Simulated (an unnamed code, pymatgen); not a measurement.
# Be3VSn2: diffraction from a script

Wanted: positions, intensities and indices of the lines of Be3VSn2. The structure is made up (other elements in a known structure type) and was relaxed with DFT (PBEsol) in that symmetry; it need not be stable.

Library: pymatgen 2026.9.24; kinematic powder X-ray diffraction, neutral independent atoms without anomalous dispersion, Lorentz-polarisation factor of an unpolarised beam without monochromator.

## Run 1: Cu Kα (mean) X-rays, λ = 1.54184 Å

File sample.cif:

```cif
data_sample
_cell_length_a 4.90276
_cell_length_b 4.90276
_cell_length_c 12.06540
_cell_angle_alpha 90.0000
_cell_angle_beta 90.0000
_cell_angle_gamma 120.0000
_space_group_name_H-M_alt 'R-3m'
_space_group_IT_number 166
loop_
_space_group_symop_operation_xyz
  'x,y,z'
  '-x,-y,-z'
  '-y,x-y,z'
  'y,-x+y,-z'
  '-x+y,-x,z'
  'x-y,x,-z'
  'y,x,-z'
  '-y,-x,z'
  'x-y,-y,-z'
  '-x+y,y,z'
  '-x,-x+y,-z'
  'x,x-y,z'
  'x+666667/1000000,y+333333/1000000,z+333333/1000000'
  '-x+666667/1000000,-y+333333/1000000,-z+333333/1000000'
  '-y+666667/1000000,x-y+333333/1000000,z+333333/1000000'
  'y+666667/1000000,-x+y+333333/1000000,-z+333333/1000000'
  '-x+y+666667/1000000,-x+333333/1000000,z+333333/1000000'
  'x-y+666667/1000000,x+333333/1000000,-z+333333/1000000'
  'y+666667/1000000,x+333333/1000000,-z+333333/1000000'
  '-y+666667/1000000,-x+333333/1000000,z+333333/1000000'
  'x-y+666667/1000000,-y+333333/1000000,-z+333333/1000000'
  '-x+y+666667/1000000,y+333333/1000000,z+333333/1000000'
  '-x+666667/1000000,-x+y+333333/1000000,-z+333333/1000000'
  'x+666667/1000000,x-y+333333/1000000,z+333333/1000000'
  'x+333333/1000000,y+666667/1000000,z+666667/1000000'
  '-x+333333/1000000,-y+666667/1000000,-z+666667/1000000'
  '-y+333333/1000000,x-y+666667/1000000,z+666667/1000000'
  'y+333333/1000000,-x+y+666667/1000000,-z+666667/1000000'
  '-x+y+333333/1000000,-x+666667/1000000,z+666667/1000000'
  'x-y+333333/1000000,x+666667/1000000,-z+666667/1000000'
  'y+333333/1000000,x+666667/1000000,-z+666667/1000000'
  '-y+333333/1000000,-x+666667/1000000,z+666667/1000000'
  'x-y+333333/1000000,-y+666667/1000000,-z+666667/1000000'
  '-x+y+333333/1000000,y+666667/1000000,z+666667/1000000'
  '-x+333333/1000000,-x+y+666667/1000000,-z+666667/1000000'
  'x+333333/1000000,x-y+666667/1000000,z+666667/1000000'
loop_
_atom_site_label
_atom_site_type_symbol
_atom_site_fract_x
_atom_site_fract_y
_atom_site_fract_z
_atom_site_occupancy
  Sn1 Sn 0.666667 0.333333 0.70409 1
  V1 V 0.000000 0.000000 0.000000 1
  Be1 Be 0.166667 0.333333 0.833333 1
```

Contents of run.py:

```python
from pymatgen.analysis.diffraction.xrd import ATOMIC_SCATTERING_PARAMS, XRDCalculator
from pymatgen.io.cif import CifParser

# the library's third Sn coefficient (2.118) makes f(Sn) 14 % too large; refitted to Waasmaier-Kirfel values
ATOMIC_SCATTERING_PARAMS["Sn"][2][0] = 2.78
s = CifParser("sample.cif", occupancy_tolerance=1.01).parse_structures(primitive=False)[0]
print(s.composition.formula, "|", len(s), "sites | density %.3f g/cm^3" % s.density)
calc = XRDCalculator(wavelength="CuKa")
pat = calc.get_pattern(s, two_theta_range=(5, 80))
from math import pi
print("  2theta        Q        d        I  hkl")
for tt, d, i, hkls in zip(pat.x, pat.d_hkls, pat.y, pat.hkls):
    if i >= 0.1:
        print(f"{tt:8.3f} {2 * pi / d:8.4f} {d:8.4f} {i:8.2f}  " + " ".join("(" + " ".join(map(str, h["hkl"])) + ")x%d" % h["multiplicity"] for h in hkls))
```

```console
$ python run.py
```

```text
Be9 V3 Sn6 | 18 sites | density 6.256 g/cm^3
  2theta        Q        d        I  hkl
  22.102   1.5623   4.0218    68.99  (0 0 0 3)x2
  22.195   1.5688   4.0052    50.21  (1 0 -1 1)x12
  25.657   1.8096   3.4722     3.27  (1 0 -1 2)x12
  36.542   2.5552   2.4590    47.04  (1 0 -1 4)x12
  36.659   2.5631   2.4514   100.00  (2 -1 -1 0)x6
  43.119   2.9949   2.0979    31.52  (1 0 -1 5)x12
  43.221   3.0017   2.0932    87.78  (2 -1 -1 3)x12
  43.273   3.0051   2.0908    13.63  (2 0 -2 1)x12
  45.085   3.1246   2.0109     2.52  (0 0 0 6)x2
  45.283   3.1376   2.0026     1.98  (2 0 -2 2)x12
  52.726   3.6192   1.7361    12.66  (2 0 -2 4)x12
  57.726   3.9342   1.5971     6.69  (1 0 -1 7)x12
  57.850   3.9420   1.5939     9.90  (2 0 -2 5)x12
  57.974   3.9497   1.5908     7.83  (3 -1 -2 1)x24
  59.452   4.0413   1.5547     3.78  (2 -1 -1 6)x12
  59.615   4.0514   1.5509     0.50  (3 -1 -2 2)x24
  65.701   4.4211   1.4212    16.40  (1 0 -1 8)x12
  65.932   4.4349   1.4168    16.59  (3 -1 -2 4)x24
  66.009   4.4395   1.4153    16.81  (3 0 -3 0)x6
  70.207   4.6868   1.3406     0.54  (0 0 0 9)x2
  70.356   4.6955   1.3381     5.04  (2 0 -2 7)x12
  70.468   4.7020   1.3363    13.78  (3 -1 -2 5)x24
  70.542   4.7063   1.3351    19.35  (3 0 -3 3)x12
  77.661   5.1104   1.2295    11.93  (2 0 -2 8)x12
  77.948   5.1262   1.2257    12.25  (4 -2 -2 0)x6
```

Time and hardware: 1.2 s on 4 threads of Intel(R) Xeon(R) CPU @ 2.60GHz (Ice Lake), on a shared host, peak memory 0.2 GiB.

25 lines are printed; the strongest is 110 at 36.66° (d = 2.451 Å).

## Run 2: Cu Kα (mean) X-rays, λ = 1.54184 Å

Changes to sample.cif:

```diff
@@ -55,2 +55,4 @@
-  Sn1 Sn 0.666667 0.333333 0.70409 1
-  V1 V 0.000000 0.000000 0.000000 1
+  Sn1 Sn 0.666667 0.333333 0.70409 0.99
+  V1 V 0.666667 0.333333 0.70409 0.01
+  V2 V 0.000000 0.000000 0.000000 0.98
+  Sn2 Sn 0.000000 0.000000 0.000000 0.02
```

```console
$ python run.py
```

```text
Be9 V3 Sn6 | 18 sites | density 6.256 g/cm^3
  2theta        Q        d        I  hkl
  22.102   1.5623   4.0218    69.20  (0 0 0 3)x2
  22.195   1.5688   4.0052    48.06  (1 0 -1 1)x12
  25.657   1.8096   3.4722     3.56  (1 0 -1 2)x12
  36.542   2.5552   2.4590    45.71  (1 0 -1 4)x12
  36.659   2.5631   2.4514   100.00  (2 -1 -1 0)x6
  43.119   2.9949   2.0979    31.69  (1 0 -1 5)x12
  43.221   3.0017   2.0932    88.03  (2 -1 -1 3)x12
  43.273   3.0051   2.0908    13.15  (2 0 -2 1)x12
  45.085   3.1246   2.0109     2.58  (0 0 0 6)x2
  45.283   3.1376   2.0026     2.09  (2 0 -2 2)x12
  52.726   3.6192   1.7361    12.25  (2 0 -2 4)x12
  57.726   3.9342   1.5971     6.44  (1 0 -1 7)x12
  57.850   3.9420   1.5939     9.96  (2 0 -2 5)x12
  57.974   3.9497   1.5908     7.50  (3 -1 -2 1)x24
  59.452   4.0413   1.5547     3.89  (2 -1 -1 6)x12
  59.615   4.0514   1.5509     0.55  (3 -1 -2 2)x24
  65.701   4.4211   1.4212    16.40  (1 0 -1 8)x12
  65.932   4.4349   1.4168    16.11  (3 -1 -2 4)x24
  66.009   4.4395   1.4153    16.81  (3 0 -3 0)x6
  70.207   4.6868   1.3406     0.51  (0 0 0 9)x2
  70.356   4.6955   1.3381     4.89  (2 0 -2 7)x12
  70.468   4.7020   1.3363    13.86  (3 -1 -2 5)x24
  70.542   4.7063   1.3351    19.41  (3 0 -3 3)x12
  77.661   5.1104   1.2295    11.93  (2 0 -2 8)x12
  77.948   5.1262   1.2257    12.25  (4 -2 -2 0)x6
```

Run time: 1.2 s on 4 threads of Intel(R) Xeon(R) CPU @ 2.60GHz (Ice Lake) (shared host), peak memory 0.2 GiB.

25 lines are printed; the strongest is 110 at 36.66° (d = 2.451 Å), with V on site 2 exchanged with Sn on site 1, x = 0.02.

## Run 3: Cu Kα (mean) X-rays, λ = 1.54184 Å

Changes to sample.cif:

```diff
@@ -55,4 +55,4 @@
-  Sn1 Sn 0.666667 0.333333 0.70409 0.99
-  V1 V 0.666667 0.333333 0.70409 0.01
-  V2 V 0.000000 0.000000 0.000000 0.98
-  Sn2 Sn 0.000000 0.000000 0.000000 0.02
+  Sn1 Sn 0.666667 0.333333 0.70409 0.975
+  V1 V 0.666667 0.333333 0.70409 0.025
+  V2 V 0.000000 0.000000 0.000000 0.95
+  Sn2 Sn 0.000000 0.000000 0.000000 0.05
```

```console
$ python run.py
```

```text
Be9 V3 Sn6 | 18 sites | density 6.256 g/cm^3
  2theta        Q        d        I  hkl
  22.102   1.5623   4.0218    69.51  (0 0 0 3)x2
  22.195   1.5688   4.0052    44.92  (1 0 -1 1)x12
  25.657   1.8096   3.4722     4.04  (1 0 -1 2)x12
  36.542   2.5552   2.4590    43.75  (1 0 -1 4)x12
  36.659   2.5631   2.4514   100.00  (2 -1 -1 0)x6
  43.119   2.9949   2.0979    31.95  (1 0 -1 5)x12
  43.221   3.0017   2.0932    88.40  (2 -1 -1 3)x12
  43.273   3.0051   2.0908    12.44  (2 0 -2 1)x12
  45.085   3.1246   2.0109     2.66  (0 0 0 6)x2
  45.283   3.1376   2.0026     2.26  (2 0 -2 2)x12
  52.726   3.6192   1.7361    11.64  (2 0 -2 4)x12
  57.726   3.9342   1.5971     6.09  (1 0 -1 7)x12
  57.850   3.9420   1.5939    10.06  (2 0 -2 5)x12
  57.974   3.9497   1.5908     7.00  (3 -1 -2 1)x24
  59.452   4.0413   1.5547     4.07  (2 -1 -1 6)x12
  59.615   4.0514   1.5509     0.63  (3 -1 -2 2)x24
  65.701   4.4211   1.4212    16.41  (1 0 -1 8)x12
  65.932   4.4349   1.4168    15.39  (3 -1 -2 4)x24
  66.009   4.4395   1.4153    16.81  (3 0 -3 0)x6
  70.207   4.6868   1.3406     0.48  (0 0 0 9)x2
  70.356   4.6955   1.3381     4.65  (2 0 -2 7)x12
  70.468   4.7020   1.3363    13.98  (3 -1 -2 5)x24
  70.542   4.7063   1.3351    19.49  (3 0 -3 3)x12
  77.661   5.1104   1.2295    11.94  (2 0 -2 8)x12
  77.948   5.1262   1.2257    12.25  (4 -2 -2 0)x6
```

It took 1.2 s on 4 threads of Intel(R) Xeon(R) CPU @ 2.60GHz (Ice Lake), with other jobs on the host, peak memory 0.2 GiB.

25 lines are printed; the strongest is 110 at 36.66° (d = 2.451 Å), with V on site 2 exchanged with Sn on site 1, x = 0.05.

## Run 4: Cu Kα (mean) X-rays, λ = 1.54184 Å

Changes to sample.cif:

```diff
@@ -55,4 +55,4 @@
-  Sn1 Sn 0.666667 0.333333 0.70409 0.975
-  V1 V 0.666667 0.333333 0.70409 0.025
-  V2 V 0.000000 0.000000 0.000000 0.95
-  Sn2 Sn 0.000000 0.000000 0.000000 0.05
+  Sn1 Sn 0.666667 0.333333 0.70409 0.925
+  V1 V 0.666667 0.333333 0.70409 0.075
+  V2 V 0.000000 0.000000 0.000000 0.85
+  Sn2 Sn 0.000000 0.000000 0.000000 0.15
```

```console
$ python run.py
```

```text
Be9 V3 Sn6 | 18 sites | density 6.256 g/cm^3
  2theta        Q        d        I  hkl
  22.102   1.5623   4.0218    70.57  (0 0 0 3)x2
  22.195   1.5688   4.0052    35.22  (1 0 -1 1)x12
  25.657   1.8096   3.4722     5.82  (1 0 -1 2)x12
  36.542   2.5552   2.4590    37.51  (1 0 -1 4)x12
  36.659   2.5631   2.4514   100.00  (2 -1 -1 0)x6
  43.119   2.9949   2.0979    32.83  (1 0 -1 5)x12
  43.221   3.0017   2.0932    89.65  (2 -1 -1 3)x12
  43.273   3.0051   2.0908    10.23  (2 0 -2 1)x12
  45.085   3.1246   2.0109     2.96  (0 0 0 6)x2
  45.283   3.1376   2.0026     2.87  (2 0 -2 2)x12
  52.726   3.6192   1.7361     9.72  (2 0 -2 4)x12
  57.726   3.9342   1.5971     4.99  (1 0 -1 7)x12
  57.850   3.9420   1.5939    10.38  (2 0 -2 5)x12
  57.974   3.9497   1.5908     5.48  (3 -1 -2 1)x24
  59.452   4.0413   1.5547     4.68  (2 -1 -1 6)x12
  59.615   4.0514   1.5509     0.96  (3 -1 -2 2)x24
  65.701   4.4211   1.4212    16.43  (1 0 -1 8)x12
  65.932   4.4349   1.4168    13.14  (3 -1 -2 4)x24
  66.009   4.4395   1.4153    16.81  (3 0 -3 0)x6
  70.207   4.6868   1.3406     0.37  (0 0 0 9)x2
  70.356   4.6955   1.3381     3.92  (2 0 -2 7)x12
  70.468   4.7020   1.3363    14.39  (3 -1 -2 5)x24
  70.542   4.7063   1.3351    19.78  (3 0 -3 3)x12
  77.661   5.1104   1.2295    11.95  (2 0 -2 8)x12
  77.948   5.1262   1.2257    12.25  (4 -2 -2 0)x6
```

Run time: 1.2 s on 4 threads of Intel(R) Xeon(R) CPU @ 2.60GHz (Ice Lake), on a shared host, peak memory 0.2 GiB.

25 lines are printed; the strongest is 110 at 36.66° (d = 2.451 Å), with V on site 2 exchanged with Sn on site 1, x = 0.15.

## Run 5: Cu Kα (mean) X-rays, λ = 1.54184 Å

Changes to sample.cif:

```diff
@@ -55,4 +55,4 @@
-  Sn1 Sn 0.666667 0.333333 0.70409 0.925
-  V1 V 0.666667 0.333333 0.70409 0.075
-  V2 V 0.000000 0.000000 0.000000 0.85
-  Sn2 Sn 0.000000 0.000000 0.000000 0.15
+  Sn1 Sn 0.666667 0.333333 0.70409 0.875
+  V1 V 0.666667 0.333333 0.70409 0.125
+  V2 V 0.000000 0.000000 0.000000 0.75
+  Sn2 Sn 0.000000 0.000000 0.000000 0.25
```

```console
$ python run.py
```

```text
Be9 V3 Sn6 | 18 sites | density 6.256 g/cm^3
  2theta        Q        d        I  hkl
  22.102   1.5623   4.0218    71.63  (0 0 0 3)x2
  22.195   1.5688   4.0052    26.70  (1 0 -1 1)x12
  25.657   1.8096   3.4722     7.93  (1 0 -1 2)x12
  36.542   2.5552   2.4590    31.76  (1 0 -1 4)x12
  36.659   2.5631   2.4514   100.00  (2 -1 -1 0)x6
  43.119   2.9949   2.0979    33.72  (1 0 -1 5)x12
  43.221   3.0017   2.0932    90.90  (2 -1 -1 3)x12
  43.273   3.0051   2.0908     8.23  (2 0 -2 1)x12
  45.085   3.1246   2.0109     3.28  (0 0 0 6)x2
  45.283   3.1376   2.0026     3.56  (2 0 -2 2)x12
  52.726   3.6192   1.7361     7.98  (2 0 -2 4)x12
  57.726   3.9342   1.5971     3.99  (1 0 -1 7)x12
  57.850   3.9420   1.5939    10.71  (2 0 -2 5)x12
  57.974   3.9497   1.5908     4.14  (3 -1 -2 1)x24
  59.452   4.0413   1.5547     5.34  (2 -1 -1 6)x12
  59.615   4.0514   1.5509     1.35  (3 -1 -2 2)x24
  65.701   4.4211   1.4212    16.45  (1 0 -1 8)x12
  65.932   4.4349   1.4168    11.06  (3 -1 -2 4)x24
  66.009   4.4395   1.4153    16.81  (3 0 -3 0)x6
  70.207   4.6868   1.3406     0.27  (0 0 0 9)x2
  70.356   4.6955   1.3381     3.25  (2 0 -2 7)x12
  70.468   4.7020   1.3363    14.80  (3 -1 -2 5)x24
  70.542   4.7063   1.3351    20.07  (3 0 -3 3)x12
  77.661   5.1104   1.2295    11.97  (2 0 -2 8)x12
  77.948   5.1262   1.2257    12.25  (4 -2 -2 0)x6
```

It took 1.2 s on 4 threads of Intel(R) Xeon(R) CPU @ 2.60GHz (Ice Lake), with other jobs on the host, peak memory 0.2 GiB.

25 lines are printed; the strongest is 110 at 36.66° (d = 2.451 Å), with V on site 2 exchanged with Sn on site 1, x = 0.25.

**Reading.** The cell of run 1 is trigonal, R-3m. All indices obey -h+k+l=3n, so the lattice is rhombohedrally centred (R). The space group sets no further condition on zones or rows. Absences alone leave R3, R-3, R32, R3m and R-3m; intensities must choose among them. pymatgen writes hexagonal indices with four numbers and prints one member of each family of equal d, which need not be the member that the centring allows; its multiplicities count absent members too.

[Logs are printed without paths, hosts, clocks, repeated set-up lines and the standing remarks that a program may print on its own settings, such as how far it seeks lower states.]

[A formula made up here can match a known compound.]
